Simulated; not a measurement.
Records of electronic-structure calculations.

```cif
data_lasb
_symmetry_space_group_name_H-M 'F-43m'
_symmetry_Int_Tables_number 216
_cell_length_a 7.1797
_cell_length_b 7.1797
_cell_length_c 7.1797
_cell_angle_alpha 90.000
_cell_angle_beta 90.000
_cell_angle_gamma 90.000
_cell_volume 370.10
loop_
_atom_site_label
_atom_site_type_symbol
_atom_site_symmetry_multiplicity
_atom_site_Wyckoff_symbol
_atom_site_fract_x
_atom_site_fract_y
_atom_site_fract_z
_atom_site_occupancy
La1 La 4 a 0.00000 0.00000 0.00000 1
Sb1 Sb 4 d 0.25000 0.25000 0.75000 1
_calc_subject 'LaSb (model cell, started as zinc blende): phonons and vibrational spectra'
_calc_method 'DFT PBEsol, scalar-relativistic, plane waves, PAW'
_calc_program 'unnamed code'
_calc_settings_of_one_run 'cutoff 420 eV, 8×8×8 k-mesh, 4×4×4 q-mesh, fixed occupations'
_calc_cost '2 runs, 5.8 min in all on 4 threads of Arm Neoverse V1, shared host (the runs of this entry)'
_calc_notes 'The structure was built from a prototype and need not be the compound’s stable phase. The program’s warnings: phonon interpolation lacks quadrupole term and vibrations at or below zero. The program warns that the interpolation holds no quadrupole term, so branches close to Γ can be off in this crystal. Spin-orbit coupling is left out, which can matter for the heavy elements here. The starting cell was built on a prototype and not taken from a measurement, so the phase need not exist. With the macroscopic field of the longitudinal modes the top of the zone-centre spectrum lies at 167 cm⁻¹, against 139 cm⁻¹ without it. Averaged over orientations, the strongest Raman line at 532 nm and 300 K is at 139 cm⁻¹, among the modes without the field; their longitudinal partners can be Raman active too. The tensors are the static, non-resonant ones, while 532 nm light (2.33 eV) lies above the computed gap. These are harmonic frequencies at zero temperature: anharmonic shifts, linewidths and thermal expansion are left out.'
_calc_space_group_within_0p01_a 'F-43m'
_calc_volume_per_atom '46.3 Å³'
_calc_gap_on_the_k_mesh '1.21 eV'
_calc_highest_optical_mode_at_the_zone_centre_no_lo_to_term '139 cm⁻¹'
_calc_top_of_the_zone_centre_spectrum_with_the_field '167 cm⁻¹'
_calc_lowest_optical_zone_centre_mode '139 cm⁻¹'
_calc_mean_high_frequency_dielectric_constant '8.68'
_calc_mean_static_dielectric_constant '12.6'
_calc_largest_born_charge_third_of_the_trace '3.04 e'
_calc_lowest_mode_on_the_q_mesh_acoustic_modes_at_gamma_apart '6.5 cm⁻¹'
_calc_highest_frequency_on_the_path_or_at_a_solved_wavevector '167 cm⁻¹'
_calc_imaginary_modes_on_the_4x4x4_q_mesh 'none'
```

[Logs are printed without paths, hosts, clocks, repeated set-up lines and the standing remarks that a program may print on its own settings, such as how far it seeks lower states.]

[Hosts, paths, dates, database ids (printed as entryN), source tags and the programs' standing remarks are cut or masked in the printed files.]
